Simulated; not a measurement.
## Simulated STM of Pd(110)-(3x1)-P, shortbridge site

Aim: Tersoff-Hamann images and vacuum spectra of Pd(110)-(3x1)-P, shortbridge site.

Calculated with an electronic-structure code; plane-wave DFT, PBE, built-in PAW, in the first sound run; inputs show where later runs differ.

Report form: the programs' logs are mostly left out.

### Step 1. The structure

The cell holds 16 atoms: 15 Pd and 1 P. Its edges and angles: a = 3.890 Å, b = 8.252 Å, c = 24.599 Å, α = 90.0°, β = 90.0°, γ = 90.0°. Vacuum lies along c.

As a file:

```cif
data_structure
_symmetry_space_group_name_H-M 'P 1'
_symmetry_Int_Tables_number 1
_cell_length_a 3.8900
_cell_length_b 8.2519
_cell_length_c 24.5994
_cell_angle_alpha 90.000
_cell_angle_beta 90.000
_cell_angle_gamma 90.000
_cell_volume 789.64
loop_
_atom_site_label
_atom_site_type_symbol
_atom_site_fract_x
_atom_site_fract_y
_atom_site_fract_z
_atom_site_occupancy
Pd1 Pd 0.00000 0.00000 0.34554 1
Pd2 Pd 0.00000 0.33333 0.34554 1
Pd3 Pd 0.00000 0.66667 0.34554 1
Pd4 Pd 0.50000 0.16667 0.40145 1
Pd5 Pd 0.50000 0.50000 0.40145 1
Pd6 Pd 0.50000 0.83333 0.40145 1
Pd7 Pd 0.00000 0.00000 0.45735 1
Pd8 Pd 0.00000 0.33333 0.45735 1
Pd9 Pd 0.00000 0.66667 0.45735 1
Pd10 Pd 0.50000 0.16667 0.51326 1
Pd11 Pd 0.50000 0.50000 0.51326 1
Pd12 Pd 0.50000 0.83333 0.51326 1
Pd13 Pd 0.00000 0.00000 0.56917 1
Pd14 Pd 0.00000 0.33333 0.56917 1
Pd15 Pd 0.00000 0.66667 0.56917 1
P16 P 0.00000 0.16667 0.65446 1
```

### Step 2. Relaxation

The structure is relaxed first, because levels and dipoles at a surface follow the positions of the outer atoms.

Input file input.yaml:

```yaml
crystal:
  lattice:
    - [3.89, 0.0, 0.0]
    - [0.0, 8.2519361364, 0.0]
    - [0.0, 0.0, 24.599421235]
  atoms:
    - { symbol: Pd, position: [0.0, 0.0, 0.3455365847] }
    - { symbol: Pd, position: [0.0, 0.33333333, 0.3455365847] }
    - { symbol: Pd, position: [0.0, 0.66666667, 0.3455365847] }
    - { symbol: Pd, position: [0.5, 0.16666667, 0.4014453265] }
    - { symbol: Pd, position: [0.5, 0.5, 0.4014453265] }
    - { symbol: Pd, position: [0.5, 0.83333333, 0.4014453265] }
    - { symbol: Pd, position: [0.0, 0.0, 0.4573540683] }
    - { symbol: Pd, position: [0.0, 0.33333333, 0.4573540683] }
    - { symbol: Pd, position: [0.0, 0.66666667, 0.4573540683] }
    - { symbol: Pd, position: [0.5, 0.16666667, 0.51326281] }
    - { symbol: Pd, position: [0.5, 0.5, 0.51326281] }
    - { symbol: Pd, position: [0.5, 0.83333333, 0.51326281] }
    - { symbol: Pd, position: [0.0, 0.0, 0.5691715518] }
    - { symbol: Pd, position: [0.0, 0.33333333, 0.5691715518] }
    - { symbol: Pd, position: [0.0, 0.66666667, 0.5691715518] }
    - { symbol: P, position: [0.0, 0.1666666667, 0.6544634153] }
kpoints:
  mp_grid: { grid: [7, 4, 1] }
hamiltonian:
  xc: pbe
scf:
  occupations: { method: fermi_dirac, width: 0.1 }
  convergence: { dr2_threshold: 1.0e-08 }
efield:
  axis: 3
  dipole_correction: true
  ramp_position: 0.97
  ramp_width: 0.06
relax:
  f_tol: 0.015
  max_steps: 90
  constraints: [{ sites: [0, 1, 2, 3, 4, 5] }]
output:
  write_potential: true
  write_density: true
  volumetric_format: npy
```

On the command line:

```bash
> dft run input.yaml --threads 4 --pin off --max-ram 12288MiB --backend cpu --events-out ev --progress --plain --runs-dir out
```

Run time: 3.5 min. Hardware: 4 threads of Intel Xeon Platinum 8488C (Sapphire Rapids), shared host; peak memory 2.9 GiB.

The steps of the relaxation:

| step | energy less that of the first step (eV) | largest force component (eV/Å) |
| --- | --- | --- |
| 1 | 0.0000 | 3.3169 |
| 2 | -0.8426 | 1.9492 |
| 3 | -1.0260 | 1.0345 |
| 4 | -1.0713 | 0.1955 |
| 5 | -1.0741 | 0.0378 |
| 6 | -1.0743 | 0.0012 |

The run keeps the 4 symmetry operations that it works with, so distortions that break them were not tested.

The atoms that moved most (Å):

| atom | dx | dy | dz | length |
| --- | --- | --- | --- | --- |
| P16 | 0.000 | 0.000 | -0.379 | 0.379 |
| Pd11 | 0.000 | 0.007 | 0.133 | 0.134 |
| Pd12 | 0.000 | -0.007 | 0.133 | 0.134 |
| Pd14 | 0.000 | 0.055 | 0.112 | 0.125 |
| Pd13 | 0.000 | -0.055 | 0.112 | 0.125 |
| Pd10 | 0.000 | 0.000 | 0.110 | 0.110 |
| Pd15 | 0.000 | 0.000 | 0.088 | 0.088 |
| Pd8 | 0.000 | 0.002 | 0.056 | 0.056 |

Final coordinates:

```cif
data_structure
_symmetry_space_group_name_H-M 'P 1'
_symmetry_Int_Tables_number 1
_cell_length_a 3.8900
_cell_length_b 8.2519
_cell_length_c 24.5994
_cell_angle_alpha 90.000
_cell_angle_beta 90.000
_cell_angle_gamma 90.000
_cell_volume 789.64
loop_
_atom_site_label
_atom_site_type_symbol
_atom_site_fract_x
_atom_site_fract_y
_atom_site_fract_z
_atom_site_occupancy
Pd1 Pd 0.00000 0.00000 0.34554 1
Pd2 Pd 0.00000 0.33333 0.34554 1
Pd3 Pd 0.00000 0.66667 0.34554 1
Pd4 Pd 0.50000 0.16667 0.40145 1
Pd5 Pd 0.50000 0.50000 0.40145 1
Pd6 Pd 0.50000 0.83333 0.40145 1
Pd7 Pd 0.00000 0.99978 0.45963 1
Pd8 Pd 0.00000 0.33355 0.45963 1
Pd9 Pd 0.00000 0.66667 0.45885 1
Pd10 Pd 0.50000 0.16667 0.51774 1
Pd11 Pd 0.50000 0.50084 0.51869 1
Pd12 Pd 0.50000 0.83249 0.51869 1
Pd13 Pd 0.00000 0.99334 0.57372 1
Pd14 Pd 0.00000 0.33999 0.57372 1
Pd15 Pd 0.00000 0.66667 0.57274 1
P16 P 0.00000 0.16667 0.63907 1
```

This step gave:

| Property | Result |
| --- | --- |
| energy at zero smearing | -105342.7701 eV |
| work function, upper face | 4.882 eV |
| work function, lower face | 4.765 eV |
| dipole along the normal | -0.02078 e·Å |
| step between the vacuum levels | 0.1172 eV |

The relaxation took 6 steps and lowered the energy by 1.1 eV; the largest force on the free atoms ends at 0.0012 eV/Å.

The work function of the upper face is 4.88 eV.

### Step 3. Band densities for the images

This step: plane-wave DFT, PBE, built-in PAW; Tersoff-Hamann images.

In the Tersoff-Hamann model the current follows the density of the states between the Fermi level and the bias, at the tip's place. That density is a faint tail, so the mesh is dense, empty bands are added and converged tightly, and narrow windows give the spectrum.

Input file input.yaml:

```yaml
crystal:
  lattice:
    - [3.89, 0.0, 0.0]
    - [0.0, 8.2519361364, 0.0]
    - [0.0, 0.0, 24.599421235]
  atoms:
    - { symbol: Pd, position: [0.0, 1.7e-09, 0.3455365847] }
    - { symbol: Pd, position: [0.0, 0.3333333317, 0.3455365847] }
    - { symbol: Pd, position: [0.0, 0.6666666667, 0.3455365847] }
    - { symbol: Pd, position: [0.5, 0.1666666667, 0.4014453265] }
    - { symbol: Pd, position: [0.5, 0.5000000017, 0.4014453265] }
    - { symbol: Pd, position: [0.5, 0.8333333317, 0.4014453265] }
    - { symbol: Pd, position: [0.0, -0.000220152, 0.4596324625] }
    - { symbol: Pd, position: [0.0, 0.3335534853, 0.4596324625] }
    - { symbol: Pd, position: [0.0, 0.6666666667, 0.4588537262] }
    - { symbol: Pd, position: [0.5, 0.1666666667, 0.5177442226] }
    - { symbol: Pd, position: [0.5, 0.5008443416, 0.5186879484] }
    - { symbol: Pd, position: [0.5, 0.8324889917, 0.5186879484] }
    - { symbol: Pd, position: [0.0, -0.0066601463, 0.5737240353] }
    - { symbol: Pd, position: [0.0, 0.3399934796, 0.5737240353] }
    - { symbol: Pd, position: [0.0, 0.6666666667, 0.5727416855] }
    - { symbol: P, position: [0.0, 0.1666666667, 0.6390704363] }
kpoints:
  mp_grid: { grid: [16, 8, 1] }
hamiltonian:
  xc: pbe
scf:
  occupations: { method: fermi_dirac, width: 0.05 }
  convergence: { dr2_threshold: 1.0e-09 }
  n_extra_bands: 31
efield:
  axis: 3
  dipole_correction: true
  ramp_position: 0.97
  ramp_width: 0.06
output:
  band_densities:
    - { e_range: [-0.3, 0] }
    - { e_range: [-1.0, 0] }
    - { e_range: [-2.0, 0] }
    - { e_range: [0, 0.3] }
    - { e_range: [0, 1.0] }
    - { e_range: [0, 2.0] }
    - { e_range: [-2.0, -1.8] }
    - { e_range: [-1.8, -1.6] }
    - { e_range: [-1.6, -1.4] }
    - { e_range: [-1.4, -1.2] }
    - { e_range: [-1.2, -1.0] }
    - { e_range: [-1.0, -0.8] }
    - { e_range: [-0.8, -0.6] }
    - { e_range: [-0.6, -0.4] }
    - { e_range: [-0.4, -0.2] }
    - { e_range: [-0.2, 0.0] }
    - { e_range: [0.0, 0.2] }
    - { e_range: [0.2, 0.4] }
    - { e_range: [0.4, 0.6] }
    - { e_range: [0.6, 0.8] }
    - { e_range: [0.8, 1.0] }
    - { e_range: [1.0, 1.2] }
    - { e_range: [1.2, 1.4] }
    - { e_range: [1.4, 1.6] }
    - { e_range: [1.6, 1.8] }
    - { e_range: [1.8, 2.0] }
  band_residual_tolerance: 0.0001
  dos: { projected: true, e_range: [-5, 4] }
  write_potential: true
  write_density: true
  volumetric_format: npy
```

The job ended after 3.8 min (4 threads; peak memory 6.9 GiB).

Numbers from this step:

* energy at zero smearing: -105342.7155 eV
* work function, upper face: 4.870 eV
* dipole along the normal: -0.01860 e·Å
* decay constant at -0.3 V: 1.287 Å⁻¹
* decay constant at -1 V: 1.311 Å⁻¹
* decay constant at -2 V: 1.346 Å⁻¹
* decay constant at +0.3 V: 1.255 Å⁻¹
* decay constant at +1 V: 1.196 Å⁻¹
* decay constant at +2 V: 1.102 Å⁻¹
* step between the vacuum levels: 0.1049 eV

Tip height over the top atom over a1 and a2. Constant current at the density 2.156e-06 e/Å^3, sample bias +0.3 V.

Values in Å, 12 rows by 16 columns, each cell a mean:
```
3.96 3.96 3.95 3.94 3.93 3.91 3.90 3.89 3.89 3.90 3.91 3.92 3.93 3.95 3.96 3.96
3.68 3.68 3.67 3.66 3.65 3.64 3.62 3.62 3.62 3.62 3.63 3.64 3.65 3.67 3.68 3.68
3.44 3.44 3.43 3.42 3.41 3.40 3.39 3.38 3.38 3.38 3.39 3.40 3.41 3.43 3.44 3.44
3.35 3.35 3.34 3.33 3.32 3.31 3.30 3.29 3.29 3.29 3.30 3.31 3.33 3.34 3.35 3.35
3.38 3.37 3.37 3.35 3.34 3.33 3.32 3.31 3.31 3.32 3.32 3.34 3.35 3.36 3.37 3.37
3.52 3.51 3.51 3.50 3.48 3.47 3.46 3.45 3.45 3.46 3.47 3.48 3.49 3.50 3.51 3.52
3.80 3.80 3.79 3.78 3.77 3.75 3.74 3.73 3.73 3.74 3.75 3.76 3.77 3.78 3.79 3.80
4.07 4.07 4.06 4.05 4.03 4.02 4.01 4.00 4.00 4.00 4.01 4.02 4.04 4.05 4.06 4.07
4.27 4.27 4.26 4.25 4.23 4.22 4.21 4.20 4.20 4.20 4.21 4.22 4.24 4.25 4.26 4.27
4.36 4.35 4.34 4.33 4.32 4.30 4.29 4.28 4.28 4.28 4.29 4.31 4.32 4.34 4.35 4.35
4.33 4.33 4.32 4.31 4.29 4.28 4.27 4.26 4.26 4.26 4.27 4.29 4.30 4.31 4.33 4.33
4.21 4.20 4.20 4.18 4.17 4.16 4.14 4.13 4.13 4.14 4.15 4.16 4.17 4.19 4.20 4.21
```
Columns: a1 from 0 to 0.963; rows upwards: a2 from 0 to 0.967.

Tip height over the top atom over a1 and a2. Constant current at the density 2.096e-05 e/Å^3, sample bias +2 V.

Ten even steps from '_' (2.89 Å) to '@' (4.43 Å), each cell a mean:
```
####################****************##################
******************++++++++++++++++++++****************
++++++++++++================================++++++++++
------------------::::::::::::::::::::----------------
::::::::::::::............................::::::::::::
..............____________________________............
______________________________________________________
______________________________________________________
................________________________..............
::::::::::::::::........................::::::::::::::
--------------------::::::::::::::::------------------
++++++++++++++============================++++++++++++
******************++++++++++++++++++++****************
######################************####################
%%%%%%%%%%%%%%%%%%%%################%%%%%%%%%%%%%%%%%%
@@@@@@@@@@@@@@%%%%%%%%%%%%%%%%%%%%%%%%%%%%@@@@@@@@@@@@
@@@@@@@@@@@@@@@@@@@@@@%%%%%%%%%%%%@@@@@@@@@@@@@@@@@@@@
@@@@@@@@@@@@@@@@@@@@@@@@@@@@@@@@@@@@@@@@@@@@@@@@@@@@@@
@@@@@@@@@@@@@@@@@@@@@@@@@@@@@@@@@@@@@@@@@@@@@@@@@@@@@@
@@@@@@@@@@@@@@@@@@@@@@%%%%%%%%%%%%@@@@@@@@@@@@@@@@@@@@
@@@@@@@@@@@@%%%%%%%%%%%%%%%%%%%%%%%%%%%%%%%%@@@@@@@@@@
%%%%%%%%%%%%%%%%%%%%################%%%%%%%%%%%%%%%%%%
```
Columns: a1 from 0 to 0.963; rows upwards: a2 from 0 to 0.967.

Tip height over the top atom over a1 and a2. Constant current at the density 2.349e-06 e/Å^3, sample bias -1 V.

Ten even steps from '0' (3.13 Å) to '9' (4.40 Å), each cell a mean:
```
777776666666666666666667777
555555555555444455555555555
444444443333333333334444444
222222222222222222222222222
111111111111100111111111111
111110000000000000000001111
000000000000000000000000000
000000000000000000000000000
111110000000000000000001111
111111111111111111111111111
333222222222222222222222233
444444444333333333344444444
666555555555544555555555566
777777666666666666666677777
888888877777777777777888888
999998888888888888888889999
999999999888888888899999999
999999999999888899999999999
999999999998888889999999999
999999999888888888899999999
999988888888888888888888999
888888877777777777777888888
```
Columns: a1 from 0 to 0.963; rows upwards: a2 from 0 to 0.967.

Tip height over the top atom over a1 and a2. Constant current at the density 3.611e-06 e/Å^3, sample bias -2 V.

Values in Å, 12 rows by 16 columns, each cell a mean:
```
3.99 3.98 3.97 3.94 3.91 3.88 3.84 3.82 3.82 3.83 3.86 3.89 3.92 3.95 3.97 3.99
3.67 3.66 3.65 3.62 3.59 3.56 3.53 3.51 3.51 3.52 3.54 3.57 3.60 3.63 3.65 3.66
3.35 3.34 3.33 3.31 3.28 3.26 3.23 3.22 3.21 3.22 3.24 3.27 3.29 3.32 3.33 3.35
3.21 3.21 3.20 3.18 3.15 3.13 3.11 3.10 3.09 3.10 3.12 3.14 3.16 3.19 3.20 3.21
3.25 3.24 3.23 3.21 3.19 3.16 3.14 3.13 3.12 3.13 3.15 3.17 3.20 3.22 3.24 3.25
3.46 3.45 3.44 3.41 3.38 3.36 3.33 3.32 3.31 3.32 3.34 3.37 3.40 3.42 3.44 3.45
3.81 3.80 3.78 3.76 3.73 3.70 3.66 3.65 3.64 3.65 3.68 3.71 3.74 3.77 3.79 3.80
4.10 4.10 4.08 4.05 4.02 3.99 3.96 3.94 3.93 3.94 3.97 4.00 4.03 4.07 4.09 4.10
4.31 4.31 4.29 4.26 4.23 4.20 4.17 4.15 4.14 4.15 4.18 4.21 4.25 4.28 4.30 4.31
4.40 4.39 4.38 4.35 4.32 4.29 4.25 4.23 4.23 4.24 4.27 4.30 4.33 4.36 4.38 4.40
4.38 4.37 4.35 4.33 4.30 4.26 4.23 4.21 4.20 4.22 4.24 4.28 4.31 4.34 4.36 4.37
4.25 4.24 4.22 4.20 4.17 4.13 4.10 4.08 4.07 4.09 4.11 4.15 4.18 4.21 4.23 4.24
```
Columns: a1 from 0 to 0.963; rows upwards: a2 from 0 to 0.967.

Density over a1 and a2. Constant height 4 Å over the top atom, sample bias +0.3 V.

Ten even steps from '0' (0.44 × 1e-6 e/Å³) to '9' (5.72 × 1e-6 e/Å³), each cell a mean:
```
333333333322222222333333333
222222221111111111112222222
111111111111111111111111111
000000000000000000000000000
000000000000000000000000000
000000000000000000000000000
000000000000000000000000000
000000000000000000000000000
000000000000000000000000000
000000000000000000000000000
000000000000000000000000000
111111111111111111111111111
222222222211111111222222222
333333333333222233333333333
555555544444444444444555555
777776666655555555666667777
998888877777666677777888889
999999888877777777888899999
999999888877777777888899999
888888877776666667777888888
777766666655555555666666777
555555544444444444444555555
```
Columns: a1 from 0 to 0.963; rows upwards: a2 from 0 to 0.967.

The local density of states 4 A over the top atom by energy, zero at the Fermi level; values in e/(Å³ eV):

| energy (eV) | mean over the cell | over P (atom 16) | over Pd (atom 13) |
| --- | --- | --- | --- |
| -1.90 | 9.6e-7 | 3.8e-6 | 1.7e-6 |
| -1.70 | 1.2e-6 | 4.7e-6 | 2.2e-6 |
| -1.50 | 1.4e-6 | 5.2e-6 | 2.4e-6 |
| -1.30 | 1.4e-6 | 4.7e-6 | 2.5e-6 |
| -1.10 | 1.3e-6 | 5.0e-6 | 2.4e-6 |
| -0.90 | 1.8e-6 | 6.0e-6 | 3.0e-6 |
| -0.70 | 3.2e-6 | 1.0e-5 | 4.8e-6 |
| -0.50 | 2.0e-6 | 6.3e-6 | 3.4e-6 |
| -0.30 | 1.8e-6 | 5.5e-6 | 2.9e-6 |
| -0.10 | 3.0e-6 | 8.5e-6 | 4.6e-6 |
| 0.10 | 6.4e-6 | 1.8e-5 | 9.2e-6 |
| 0.30 | 1.1e-5 | 2.9e-5 | 1.6e-5 |
| 0.50 | 1.6e-5 | 4.5e-5 | 2.6e-5 |
| 0.70 | 9.2e-6 | 2.4e-5 | 1.4e-5 |
| 0.90 | 6.9e-6 | 2.1e-5 | 1.1e-5 |
| 1.10 | 6.4e-6 | 2.0e-5 | 1.1e-5 |
| 1.30 | 6.2e-6 | 1.9e-5 | 1.1e-5 |
| 1.50 | 1.4e-5 | 3.7e-5 | 2.2e-5 |
| 1.70 | 1.1e-5 | 2.9e-5 | 1.8e-5 |
| 1.90 | 1.8e-5 | 5.6e-5 | 3.1e-5 |

States from -2 to 0 eV. Planar mean of the window's density against height over the top atom:

| height over the top atom (Å) | planar mean of the window's density (e/Å³) |
| --- | --- |
| 1.50 | 0.00281 |
| 1.75 | 0.00148 |
| 2.00 | 7.7e-4 |
| 2.25 | 4.0e-4 |
| 2.50 | 2.0e-4 |
| 2.75 | 1.0e-4 |
| 3.00 | 5.4e-5 |
| 3.25 | 2.7e-5 |
| 3.50 | 1.4e-5 |
| 3.75 | 7.1e-6 |
| 4.00 | 3.6e-6 |
| 4.25 | 1.8e-6 |
| 4.50 | 9.4e-7 |
| 4.75 | 4.8e-7 |
| 5.00 | 2.5e-7 |
| 5.25 | 1.3e-7 |
| 5.50 | 6.6e-8 |
| 5.75 | 3.4e-8 |
| 6.00 | 1.8e-8 |
| 6.25 | 9.1e-9 |
| 6.50 | 4.8e-9 |
| 6.75 | 2.5e-9 |
| 7.00 | 1.3e-9 |

Projected DOS per atom over height of the atomic layer and energy from the Fermi level. Layers: Pd3 Pd3 Pd3 Pd3 Pd3 P from below.

Ten even steps from '0' (0.01 states/eV) to '9' (3.06 states/eV), each cell a mean:
```
000000
000000
000000
000000
000000
000000
000002
000003
000016
555423
976641
975852
856652
845451
866761
767681
565562
694771
254551
267551
158553
012254
```
Columns: height of the atomic layer (Å) from 8.5 to 15.7 (not evenly spaced); rows upwards: energy from the Fermi level (eV) from -4.97 to 3.92.

Band density in the cb plane at fractional x = 0.000, with atoms of Pd and P within 0.2 Å of it.

Ten steps, logarithmic in the rise over the least value, from '0' (0.00 Å⁻³) to '9' (0.54 Å⁻³), each cell a mean:
```
13589985125898631135753110000000000000000000
12467763113687421124542100000000000000000000
01234431001343200012221000000000000000000000
01111210000121100011110000000000000000000000
01234531002454210023431100000000000000000000
12468863124787530246754210000000000000000000
13689985137999841478886420000000000000000000
24689985137999851478987420000000000000000000
13578864125798530256864310000000000000000000
01245542002465310124532100000000000000000000
01111210000121100011110000000000000000000000
01223321001233100011221000000000000000000000
12467753113676420024542100000000000000000000
13589985125898631135753110000000000000000000
13689985126898741135753111000000000000000000
13579974114798631135641112110000000000000000
12356652012576410023421122210000000000000000
01123321001232100011111111221000000000000000
01122221001222100001111101221000000000000000
12356642002565310023321122211000000000000000
13578974114798531135641122110000000000000000
13689985126898741145753111100000000000000000
```
Columns run along c (16.0 Å, from fractional 0.28 to 0.93 of the cell), rows up along b (8.3 Å). Atoms in or near the plane, at fractional coordinates: Pd at (0.35, 0.00), Pd at (0.35, 0.33), Pd at (0.35, 0.67), Pd at (0.46, 0.00), Pd at (0.46, 0.33), Pd at (0.46, 0.67), Pd at (0.57, 0.99), Pd at (0.57, 0.34), Pd at (0.57, 0.67), P at (0.64, 0.17).

Band density in the cb plane at fractional x = 0.000, with atoms of Pd and P within 0.2 Å of it.

Ten steps, logarithmic in the rise over the least value, from '0' (0.0 Å⁻³) to '9' (1.8 Å⁻³), each cell a mean:
```
13689985225888641145775210000000000000000000
12467763114676421125653210000000000000000000
01233331001333210012321100000000000000000000
01122210001111100011111100000000000000000000
01344432002444310134443110000000000000000000
12577764124777521357875310000000000000000000
13689985226898731479986420000000000000000000
13689985236898731489997420000000000000000000
13578874125787521367875310000000000000000000
11344442012454310134543210000000000000000000
01122210001111100011211100000000000000000000
01233321001232110012221100000000000000000000
12466753113566421124653210000000000000000000
13689985225888631135774210000000000000000000
14699996226898741257764211100000000000000000
13688875215788631246752222110000000000000000
12456653113565420124431222221000000000000000
01223221001222100011111112321000000000000000
01222221001222100011111112321000000000000000
12355542112455310123421222221000000000000000
13578874114787631146652222210000000000000000
14699996226888741257754211100000000000000000
```
Columns run along c (16.0 Å, from fractional 0.28 to 0.93 of the cell), rows up along b (8.3 Å). Atoms in or near the plane, at fractional coordinates: Pd at (0.35, 0.00), Pd at (0.35, 0.33), Pd at (0.35, 0.67), Pd at (0.46, 0.00), Pd at (0.46, 0.33), Pd at (0.46, 0.67), Pd at (0.57, 0.99), Pd at (0.57, 0.34), Pd at (0.57, 0.67), P at (0.64, 0.17).

[end of part 1 of 2]

[Logs are printed without paths, hosts, clocks, repeated set-up lines and the standing remarks that a program may print on its own settings, such as how far it seeks lower states.]

[Hosts, paths, dates, database ids (printed as entryN), source tags and the programs' standing remarks are cut or masked in the printed files.]
